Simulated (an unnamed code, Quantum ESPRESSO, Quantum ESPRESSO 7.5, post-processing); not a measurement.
## 2H-MoSSe, 1 layer: response to a perpendicular field

Aim: how 2H-MoSSe, 1 layer screens a field along its normal, and what the field does to its bands.

Method: plane-wave DFT, LDA, GBRV ultrasoft pseudopotentials (geometry and cross-check by the unnamed code with PAW datasets; geometry under PBE), in Quantum ESPRESSO 7.5.

Most raw output is cut from this account.

**1. Starting point**

The cell holds 3 atoms: 1 Se, 1 Mo and 1 S. Its edges and angles: a = 3.250 Å, b = 3.250 Å, c = 20.393 Å, α = 90.0°, β = 90.0°, γ = 120.0°. It derives from MoSSe. Vacuum lies along c.

This sheet is a model structure: its symmetry is held, and its stability is not tested here.

**2. Geometry from the unnamed code**

The geometry comes first, from a plane-wave PAW code, so that the later runs on this slab share one structure.

input.yaml

```yaml
crystal:
  lattice:
    - [3.25, 0.0, 0.0]
    - [-1.625, 2.8145825623, 0.0]
    - [0.0, 0.0, 20.3930713782]
  atoms:
    - { symbol: Se, position: [0.3333333333, 0.6666666667, 0.4168082307] }
    - { symbol: Mo, position: [0.0, 0.0, 0.5054866565] }
    - { symbol: S, position: [0.3333333333, 0.6666666667, 0.5831917693] }
kpoints:
  mp_grid: { grid: [12, 12, 1] }
hamiltonian:
  xc: pbe
scf:
  occupations: { method: fermi_dirac, width: 0.05 }
  convergence: { dr2_threshold: 1.0e-08 }
efield:
  axis: 3
  dipole_correction: true
  ramp_position: 0.97
  ramp_width: 0.04
relax:
  f_tol: 0.01
  cell: { fix: [c, alpha, beta] }
output:
  write_potential: true
  write_density: true
  volumetric_format: npy
```

Command:

```console
$ dft run input.yaml --threads 4 --pin off --max-ram 8192MiB --backend cpu --events-out ev --progress --plain --runs-dir out
```

The job ended after 11 s (4 threads of Arm Neoverse V2, shared host; peak memory 0.46 GiB; 39 s of CPU time).

The steps of the relaxation:

```tsv
step	energy less that of the first step (eV)	largest force component (eV/Å)	pressure (GPa)	volume (Å³)
1	0.0000	1.4222	-1.93	186.54
2	0.0586	2.3239	2.06	189.71
3	-0.1039	0.2307	-0.33	186.87
4	-0.1063	0.0386	0.05	186.64
5	-0.1063	0.0019	0.00	186.69
6*	-0.1063	0.0019	0.00	186.69
```

Relaxation steps marked * repeat the geometry before them on a plane-wave basis chosen anew for their cell, so energy and pressure can jump there. Relaxation step 2 was tried and not accepted.

Forces are held to the 6 operations that the run works with; a distortion that breaks them can't arise in this run.

```tsv
cell as run	before	after	change
a (Å)	3.250	3.251	+0.0 %
b (Å)	3.250	3.251	+0.0 %
```

The atoms that moved most (Å, along periodic axes as changes of fractional coordinates times the final cell, across vacuum about the mean position):

```tsv
atom	dx	dy	dz	length
Se1	0.000	0.000	0.089	0.089
S3	0.000	0.000	-0.073	0.073
Mo2	0.000	0.000	-0.016	0.016
```

The relaxed structure:

```xyz
3
Lattice="3.2513 0.0000 0.0000 -1.6257 2.8157 0.0000 0.0000 0.0000 20.3931" Properties=species:S:1:pos:R:3
Se    0.0000    1.8771    8.5885
Mo    0.0000    0.0000   10.2924
S     0.0000    1.8771   11.8206
```

This step gave:

| Quantity | Value |
| --- | --- |
| free energy | -11329.4943 eV |
| Fermi energy | 0.3055 eV |
| gap by band count | 1.555 eV |
| symmetry operations | 6 |
| dipole along the normal | -0.03851 e·Å |
| vacuum level at the upper face over a Fermi level inside the gap | 5.225 eV |
| vacuum level at the lower face over a Fermi level inside the gap | 4.463 eV |

**3. Ground state: no field**

The zero-field run is the reference. tefield and dipfield are on already, so that all runs share k-points and boundary.

Level of this step: plane-wave DFT, LDA, GBRV ultrasoft pseudopotentials (Quantum ESPRESSO 7.5).

f0.in

```
&control
  prefix = 'f0'
  outdir = './out'
  pseudo_dir = './pseudo'
  calculation = 'scf'
  tprnfor = .true.
  tefield = .true.
  dipfield = .true.
/
&system
  ibrav = 0
  nat = 3
  ntyp = 3
  ecutwfc = 40
  ecutrho = 200
  occupations = 'smearing'
  smearing = 'fd'
  degauss = 0.004
  edir = 3
  emaxpos = 0.97
  eopreg = 0.04
  eamp = 0.0
/
&electrons
  conv_thr = 1e-09
  mixing_beta = 0.4
  electron_maxstep = 120
  mixing_mode = 'plain'
/
ATOMIC_SPECIES
  Se  78.9710  se_lda_v1.uspp.F.UPF
  Mo  95.9500  mo_lda_v1.uspp.F.UPF
  S   32.0600  s_lda_v1.4.uspp.F.UPF
CELL_PARAMETERS angstrom
  3.25131472857759 0.00000000000000 -0.00000000000000
  -1.62565736428879 2.81572115064670 0.00000000000000
  -0.00000000000000 -0.00000000000000 20.39307137820000
ATOMIC_POSITIONS crystal
  Se  0.333333333333 0.666666666667 0.421149316812
  Mo  0.000000000000 -0.000000000000 0.504701046526
  S   0.333333333333 0.666666666667 0.579636293161
K_POINTS automatic
  12 12 1 0 0 0
```

Command:

```console
$ OMP_NUM_THREADS=1 mpirun -n 4 pw.x -nk 4 -in f0.in > f0.out
```

Read from the output:

| Item | Value |
| --- | --- |
| free energy | -2815.7108 eV |
| Fermi energy | -0.2398 eV |
| dipole along the normal | -0.03629 e·Å |
| valence top, on the run's zero | -1.037 eV |
| conduction bottom, on the run's zero | 0.5104 eV |
| gap by band count | 1.547 eV |

The run needed 12 iterations to bring the estimated error under 1e-09 Ry; the largest force on any atom, held or free, is 0.64 eV/Å.

**4. Electrostatic potential**

plot_num = 11 writes the bare and Hartree potential. It leaves out exchange and correlation, which fade slowly, so it flattens close to the surface.

f0.pot.in

```
&inputpp
  prefix = 'f0'
  outdir = './out'
  filplot = 'f0.pot.dat'
  plot_num = 11
/
```

Command:

```console
$ OMP_NUM_THREADS=1 mpirun -n 4 pp.x -in f0.pot.in > f0.pot.out
```

This step gave:

```
slope of the potential above                                          : 2.51e-5 eV/Å
upper vacuum line continued to the top atoms, over the valence top    : 6.260 eV
slope of the potential below                                          : -2.58e-5 eV/Å
lower vacuum line continued to the bottom atoms, over the valence top : 5.543 eV
vacuum level at the upper face over the valence top of the mesh       : 6.260 eV
vacuum level at the lower face over the valence top of the mesh       : 5.543 eV
```

The vacuum is flat to 0.1 meV/Å, so its level is well defined. Inside the slab the curve depends on the local part of the pseudopotentials; only the vacuum level has a meaning of its own.

**5. Band structure: no field**

A bands run reads the converged density and follows the path given under K_POINTS.

f0.bands.in, as its differences from the input of step 3:

```diff
@@ -1,7 +1,6 @@
 &control
-  prefix = 'f0'
+  prefix = 'f0.bands'
   outdir = './out'
   pseudo_dir = './pseudo'
-  calculation = 'scf'
-  tprnfor = .true.
+  calculation = 'bands'
   tefield = .true.
@@ -22,8 +21,9 @@
   eamp = 0.0
+  nbnd = 19
 /
 &electrons
-  conv_thr = 1e-09
+  conv_thr = 1e-07
   mixing_beta = 0.4
   electron_maxstep = 120
-  mixing_mode = 'plain'
+  mixing_mode = 'local-TF'
 /
@@ -41,3 +41,7 @@
   S   0.333333333333 0.666666666667 0.579636293161
-K_POINTS automatic
-  12 12 1 0 0 0
+K_POINTS crystal_b
+4
+  0.0000000000 0.0000000000 0.0000000000 14
+  0.5000000000 0.0000000000 0.0000000000 14
+  0.3333333333 0.3333333333 0.0000000000 14
+  0.0000000000 0.0000000000 0.0000000000 1
```

Command:

```console
$ cp -r out/f0.save out/f0.bands.save
$ cp out/f0.xml out/f0.bands.xml
$ OMP_NUM_THREADS=1 mpirun -n 4 pw.x -nk 4 -in f0.bands.in > f0.bands.out
```

Numbers from this step:

```
conduction bottom, on the run's zero : 0.5108 eV
gap by band count                    : 1.548 eV
```

Band numbers count within the set of bands kept for display. The electronic bands at the labelled points (eV, zero at the highest filled level of the SCF mesh; v1 is the highest filled band, c1 the lowest empty one):

```tsv
point	v4	v3	v2	v1	c1	c2	c3	c4
Γ	-1.88	-1.19	-1.19	0.00	2.81	2.81	3.13	3.13
halfway	-2.37	-1.44	-1.38	-0.64	1.91	2.33	2.78	3.72
M	-2.95	-1.84	-0.74	-0.60	2.07	2.48	3.63	4.17
halfway	-3.02	-2.27	-1.83	-0.25	1.95	2.77	3.30	4.11
K	-3.41	-2.87	-2.05	-0.02	1.55	2.81	3.30	4.57
halfway	-3.00	-1.77	-1.13	-0.58	1.70	2.29	2.58	4.01
Γ	-1.88	-1.19	-1.19	0.00	2.81	2.81	3.13	3.13
```

Along this path the valence top lies at Γ and the conduction bottom at K. The valence levels at Γ and K lie only 0.02 eV apart, so strain, functional or spin-orbit coupling can change their order; in real monolayers of this family spin-orbit coupling lifts K.

**6. Ground state: field 0.1 V/Å**

eamp is the field in Hartree atomic units (1 a.u. = 51.42 V/Å). With dipfield on, it is the field in the vacuum beside an isolated sheet. The run starts from the density of the one before.

f1.in, as its differences from the input of step 3:

```diff
@@ -1,3 +1,3 @@
 &control
-  prefix = 'f0'
+  prefix = 'f1'
   outdir = './out'
@@ -21,3 +21,3 @@
   eopreg = 0.04
-  eamp = 0.0
+  eamp = 0.00194469
 /
@@ -28,2 +28,3 @@
   mixing_mode = 'plain'
+  startingpot = 'file'
 /
```

Command:

```console
$ cp -r out/f0.save out/f1.save
$ OMP_NUM_THREADS=1 mpirun -n 4 pw.x -nk 4 -in f1.in > f1.out
```

Read from the output:

```
free energy                          : -2815.7085 eV
Fermi energy                         : -0.2276 eV
dipole along the normal              : -0.009285 e·Å
valence top, on the run's zero       : -1.019 eV
conduction bottom, on the run's zero : 0.5202 eV
gap by band count                    : 1.540 eV
```

The dipole goes from -0.0363 to -0.0093 e Å, 0.2700 e Å per V/Å.

**7. Electrostatic potential**

f1.pot.in

```
&inputpp
  prefix = 'f1'
  outdir = './out'
  filplot = 'f1.pot.dat'
  plot_num = 11
/
```

Command:

```console
$ OMP_NUM_THREADS=1 mpirun -n 4 pp.x -in f1.pot.in > f1.pot.out
```

Numbers from this step:

* slope of the potential above: 0.1000 eV/Å
* upper vacuum line continued to the top atoms, over the valence top: 6.155 eV
* slope of the potential below: 0.09997 eV/Å
* lower vacuum line continued to the bottom atoms, over the valence top: 5.648 eV

The slope in the vacuum is 0.100 eV/Å for an applied 0.10 V/Å, as it should be.

**8. Ground state: field 0.2 V/Å**

f2.in, as its differences from the input of step 6:

```diff
@@ -1,3 +1,3 @@
 &control
-  prefix = 'f1'
+  prefix = 'f2'
   outdir = './out'
@@ -21,3 +21,3 @@
   eopreg = 0.04
-  eamp = 0.00194469
+  eamp = 0.00388938
 /
```

Command:

```console
$ cp -r out/f0.save out/f2.save
$ OMP_NUM_THREADS=1 mpirun -n 4 pw.x -nk 4 -in f2.in > f2.out
```

Hardware: 4 MPI ranks.

This step gave:

- free energy: -2815.7089 eV
- Fermi energy: -0.2162 eV
- dipole along the normal: 0.01778 e·Å
- valence top, on the run's zero: -1.002 eV
- conduction bottom, on the run's zero: 0.5291 eV
- gap by band count: 1.532 eV

The dipole goes from -0.0363 to 0.0178 e Å, 0.2703 e Å per V/Å.

**9. Electrostatic potential**

f2.pot.in

```
&inputpp
  prefix = 'f2'
  outdir = './out'
  filplot = 'f2.pot.dat'
  plot_num = 11
/
```

Command:

```console
$ OMP_NUM_THREADS=1 mpirun -n 4 pp.x -in f2.pot.in > f2.pot.out
```

Hardware: 4 MPI ranks.

Read from the output:

| Quantity | Value |
| --- | --- |
| slope of the potential above | 0.2000 eV/Å |
| upper vacuum line continued to the top atoms, over the valence top | 6.050 eV |
| slope of the potential below | 0.2000 eV/Å |
| lower vacuum line continued to the bottom atoms, over the valence top | 5.755 eV |

The slope in the vacuum is 0.200 eV/Å for an applied 0.20 V/Å, as it should be.

**10. Bands along a path: field 0.2 V/Å**

f2.bands.in, as its differences from the input of step 5:

```diff
@@ -1,3 +1,3 @@
 &control
-  prefix = 'f0.bands'
+  prefix = 'f2.bands'
   outdir = './out'
@@ -20,3 +20,3 @@
   eopreg = 0.04
-  eamp = 0.0
+  eamp = 0.00388938
   nbnd = 19
```

Command:

```console
$ cp -r out/f2.save out/f2.bands.save
$ cp out/f2.xml out/f2.bands.xml
$ OMP_NUM_THREADS=1 mpirun -n 4 pw.x -nk 4 -in f2.bands.in > f2.bands.out
```

Hardware: 4 MPI ranks.

Band numbers count within the set of bands kept for display. The electronic bands at the labelled points (eV, zero at the highest filled level of the SCF mesh; v1 is the highest filled band, c1 the lowest empty one):

```tsv
point	v4	v3	v2	v1	c1	c2	c3	c4
Γ	-1.91	-1.21	-1.21	0.00	2.80	2.80	3.10	3.10
halfway	-2.38	-1.46	-1.40	-0.64	1.88	2.31	2.78	3.71
M	-2.96	-1.86	-0.76	-0.61	2.05	2.46	3.61	4.15
halfway	-3.03	-2.29	-1.84	-0.27	1.94	2.75	3.29	4.08
K	-3.43	-2.88	-2.07	-0.04	1.53	2.79	3.28	4.55
halfway	-3.01	-1.79	-1.15	-0.59	1.68	2.27	2.58	3.99
Γ	-1.91	-1.21	-1.21	0.00	2.80	2.80	3.10	3.10
```

Upper empty bands that drop with the field can be states of the vacuum, held by the sawtooth; they depend on the cell's width.

Along this path the valence top lies at Γ and the conduction bottom at K. The valence levels at Γ and K lie only 0.04 eV apart, so strain, functional or spin-orbit coupling can change their order; in real monolayers of this family spin-orbit coupling lifts K.

**11. Self-consistent run: field -0.2 V/Å**

f3.in, as its differences from the input of step 8:

```diff
@@ -1,3 +1,3 @@
 &control
-  prefix = 'f2'
+  prefix = 'f3'
   outdir = './out'
@@ -21,3 +21,3 @@
   eopreg = 0.04
-  eamp = 0.00388938
+  eamp = -0.00388938
 /
```

Command:

```console
$ cp -r out/f0.save out/f3.save
$ OMP_NUM_THREADS=1 mpirun -n 4 pw.x -nk 4 -in f3.in > f3.out
```

This step gave:

| Quantity | Value |
| --- | --- |
| free energy | -2815.7234 eV |
| Fermi energy | -0.2664 eV |
| dipole along the normal | -0.09040 e·Å |
| valence top, on the run's zero | -1.075 eV |
| conduction bottom, on the run's zero | 0.4884 eV |
| gap by band count | 1.563 eV |

The dipole goes from -0.0363 to -0.0904 e Å, 0.2705 e Å per V/Å.

**12. Electrostatic potential**

f3.pot.in

```
&inputpp
  prefix = 'f3'
  outdir = './out'
  filplot = 'f3.pot.dat'
  plot_num = 11
/
```

Command:

```console
$ OMP_NUM_THREADS=1 mpirun -n 4 pp.x -in f3.pot.in > f3.pot.out
```

This step gave:

```
slope of the potential above                                          : -0.2000 eV/Å
upper vacuum line continued to the top atoms, over the valence top    : 6.475 eV
slope of the potential below                                          : -0.2000 eV/Å
lower vacuum line continued to the bottom atoms, over the valence top : 5.335 eV
```

The slope in the vacuum is -0.200 eV/Å for an applied -0.20 V/Å, as it should be.

Each curve counts from the valence top of its own run.

The potential energy (potential at 0 V/Å) oscillates, so the rows of the table below give means over windows of 1 Å about each position, cut where the curve ends. Its maxima inside the range that stand out by 2 % of the span (Å: eV): 9.4: -4.38, 11.1: -5.63. Its minima: 8.6: -16.8, 10.3: -25.4, 11.8: -12.6.

The runs together. Potential energy against z; means over each step:

```tsv
z (Å)	potential at 0 V/Å (eV)	potential at 0.1 V/Å (eV)	potential at 0.2 V/Å (eV)	potential at -0.2 V/Å (eV)
0	5.58	4.93	4.29	6.88
1	5.54	4.89	4.24	6.85
2	5.54	4.99	4.44	6.65
3	5.54	5.09	4.64	6.45
4	5.54	5.19	4.84	6.25
5	5.54	5.29	5.04	6.05
6	5.51	5.35	5.20	5.82
7	4.85	4.78	4.71	4.99
8	-5.15	-5.18	-5.20	-5.11
9	-10.5	-10.5	-10.6	-10.5
10	-17.6	-17.6	-17.6	-17.5
11	-10.6	-10.6	-10.6	-10.6
12	-8.40	-8.40	-8.40	-8.41
13	4.45	4.49	4.52	4.38
14	6.18	6.30	6.41	5.95
15	6.26	6.47	6.68	5.83
16	6.26	6.57	6.89	5.64
17	6.26	6.67	7.09	5.44
18	6.26	6.77	7.29	5.24
19	6.26	6.87	7.49	5.04
20	6.12	6.52	6.93	5.31
```

**13. Bands along a path: field -0.2 V/Å**

f3.bands.in, as its differences from the input of step 10:

```diff
@@ -1,3 +1,3 @@
 &control
-  prefix = 'f2.bands'
+  prefix = 'f3.bands'
   outdir = './out'
@@ -20,3 +20,3 @@
   eopreg = 0.04
-  eamp = 0.00388938
+  eamp = -0.00388938
   nbnd = 19
```

Command:

```console
$ cp -r out/f3.save out/f3.bands.save
$ cp out/f3.xml out/f3.bands.xml
$ OMP_NUM_THREADS=1 mpirun -n 4 pw.x -nk 4 -in f3.bands.in > f3.bands.out
```

Band numbers count within the set of bands kept for display. Electronic bands along the path, in eV, zero at the highest filled level of the SCF mesh; v1 is the highest filled band, c1 the lowest empty one:

```tsv
point	v4	v3	v2	v1	c1	c2	c3	c4
Γ	-1.86	-1.18	-1.18	0.00	2.81	2.81	3.15	3.15
halfway	-2.36	-1.42	-1.35	-0.63	1.93	2.34	2.78	3.74
M	-2.94	-1.82	-0.72	-0.60	2.08	2.50	3.65	4.18
halfway	-3.01	-2.25	-1.82	-0.24	1.97	2.79	3.31	4.13
K	-3.39	-2.85	-2.04	0.00	1.56	2.82	3.32	4.59
halfway	-2.99	-1.76	-1.10	-0.58	1.73	2.31	2.58	4.02
Γ	-1.86	-1.18	-1.18	0.00	2.81	2.81	3.15	3.15
```

Upper empty bands that drop with the field can be states of the vacuum, held by the sawtooth; they depend on the cell's width.

Along this path the valence top lies at Γ and the conduction bottom at K. The valence levels at Γ and K lie only 0.00 eV apart, so strain, functional or spin-orbit coupling can change their order; in real monolayers of this family spin-orbit coupling lifts K.

**14. Valence density**

plot_num = 0 writes the valence density.

f0.rho.in

```
&inputpp
  prefix = 'f0'
  outdir = './out'
  filplot = 'f0.rho.dat'
  plot_num = 0
/
```

Command:

```console
$ OMP_NUM_THREADS=1 mpirun -n 4 pp.x -in f0.rho.in > f0.rho.out
```

Hardware: 4 MPI ranks.

Numbers from this step:

```
electrons by integration : 26.00 e
```

Mean over planes. Valence density, planar mean against z:

```tsv
z (Å)	valence density, planar mean (e/Å³)
5	5.8e-5
6	0.00117
7	0.0243
8	0.291
9	0.402
10	1.09
11	0.573
12	0.399
13	0.0671
14	0.00284
15	1.3e-4
16	9.3e-6
```

Valence density in the ca plane at fractional y = 0.667, with atoms of Se and S within 0.2 Å of it. It is the smooth field of the valence electrons, not physical close to the nuclei.

Values in units of 1e-1 e/Å³, 5 rows by 16 columns, each cell a mean:
```
0.0 0.0 0.0 0.0 0.0 0.1 0.7 1.9 4.2 5.1 1.9 0.5 0.1 0.0 0.0 0.0
0.0 0.0 0.0 0.0 0.0 0.1 1.6 4.2 3.8 4.2 4.2 1.4 0.1 0.0 0.0 0.0
0.0 0.0 0.0 0.0 0.0 0.3 5.0 6.8 4.5 4.8 9.3 5.4 0.3 0.0 0.0 0.0
0.0 0.0 0.0 0.0 0.0 0.4 5.4 9.5 4.7 5.1 9.1 6.4 0.3 0.0 0.0 0.0
0.0 0.0 0.0 0.0 0.0 0.2 2.7 6.2 3.9 4.0 6.9 2.5 0.1 0.0 0.0 0.0
```
Columns run along c (16.0 Å, from fractional 0.07 to 0.86 of the cell), rows up along a (3.3 Å). Atoms in or near the plane, at fractional coordinates: Se at (0.42, 0.33), S at (0.58, 0.33).

The density integrates to 26.000 electrons, as the 26 of the input ask.

**15. Valence density**

f2.rho.in

```
&inputpp
  prefix = 'f2'
  outdir = './out'
  filplot = 'f2.rho.dat'
  plot_num = 0
/
```

Command:

```console
$ OMP_NUM_THREADS=1 mpirun -n 4 pp.x -in f2.rho.in > f2.rho.out
```

**16. Charge moved by a field of 0.2 V/Å**

Read from the output:

| Item | Value |
| --- | --- |
| largest charge moved across a plane | 0.001110 e/Å² |
| dipole step | -1.069 eV |

Table of planar mean by z:

z (Å), planar mean (e/Å³) and a bar from the least value:
```
        2    0.00000 #################
        3    0.00000 #################
        4    0.00000 #################
        5    0.00001 #################
        6    0.00009 ####################
        7    0.00049 ##############################
        8    0.00037 ###########################
        9    0.00013 #####################
       10   -0.00004 ################
       11    0.00005 ###################
       12   -0.00020 ############
       13   -0.00065 
       14   -0.00014 #############
       15   -0.00002 #################
       16    0.00000 #################
       17    0.00000 #################
       18    0.00000 #################
```

Running integral, electrons below z against z:

```tsv
z (Å)	running integral, electrons below z (e/Å²)
3.0	7.9e-8
3.5	2.3e-7
4.0	6.6e-7
4.5	1.9e-6
5.0	5.7e-6
5.5	1.7e-5
6.0	4.9e-5
6.5	1.3e-4
7.0	3.2e-4
7.5	6.4e-4
8.0	9.1e-4
8.5	0.00102
9.0	0.00110
9.5	0.00108
10.0	0.00103
10.5	0.00105
11.0	0.00108
11.5	0.00104
12.0	9.5e-4
12.5	7.4e-4
13.0	4.0e-4
13.5	1.6e-4
14.0	5.7e-5
14.5	1.8e-5
15.0	5.8e-6
15.5	1.8e-6
16.0	5.7e-7
16.5	1.8e-7
17.0	5.5e-8
```

**17. Polarisability from the dipole between 0 and 0.1 V/A**

This step gave:

```
change of slope in the vacuum : 0.10000 eV/Å
polarisability a cell         : 3.888 Å³
sheet polarisability 4πα/A    : 5.337 Å
```

(Continued in part 2 of 2.)

[Logs are printed without paths, hosts, clocks, repeated set-up lines and the standing remarks that a program may print on its own settings, such as how far it seeks lower states.]

[Hosts, paths, dates, database ids (printed as entryN), source tags and the programs' standing remarks are cut or masked in the printed files.]

[Maps of the electrostatic potential energy from the unnamed code leave out the sawtooth potential of an applied field or a dipole correction, so their vacuum need not be flat; planar profiles and work functions include it.]
